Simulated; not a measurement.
# Calculated records

Hybrid functionals on fluorite-type ZrO2, displaced supercell (96 atoms). The cell holds 96 atoms: 32 Zr and 64 O. Cell: a = 10.140 Å, b = 10.140 Å, c = 10.140 Å, α = 90.0°, β = 90.0°, γ = 90.0°. It derives from ZrO2 (fluorite-type), repeated 2×2×2. fluorite-type ZrO2 (a = 5.07 A), 2 x 2 x 2 conventional cells; every coordinate displaced by a Gaussian of 0.09 A. The calculation used Kohn-Sham DFT, PBE, PAW (set soft_2), plane waves (and 7 further levels or steps), with cutoff 420 eV, 1×1×1 k-mesh, fixed occupations, threads 4, repeats 1×1×1, PAW set soft 2 in one of its runs. The free energy per atom is -1774.3804 eV/atom, the density is 6.28 g/cm³ and the pressure is 14.59 GPa. The r.m.s. force component is 1.954 eV/Å and the spacing of highest filled and lowest empty level is 1.955 eV. The wall time of the 8 DFT runs is 24 min. It took 8 runs, 24 min in all on 4 threads of Arm Neoverse V1, shared host (the runs of this entry). In order of size, the gap is 1.87 eV (LDA), 1.90 eV (PBEsol), 1.95 eV (PBE), 2.29 eV (r2SCAN), 3.32 eV (HSE06), 3.67 eV (B3LYP) and 4.08 eV (PBE0). Among the changes of functional, dispersion, potentials or spin set against this reference that can be judged, functional B3LYP moves the forces most, by 165 meV/Å r.m.s. (8.4 %). Left aside here: hamiltonian.hubbard.double_counting = "fll" and hamiltonian.hubbard.sites = [{"species": "Zr", "l": "d", "u_eff": 1.0}] (48 meV/Å). One k-point samples the zone, so gaps and level spacings can miss the band edges. The geometry was built by rule, was displaced at random and isn't relaxed at this level: its force components are 2.0 eV/Å r.m.s.

[Hosts, paths, dates, database ids (printed as entryN), source tags and the programs' standing remarks are cut or masked in the printed files.]
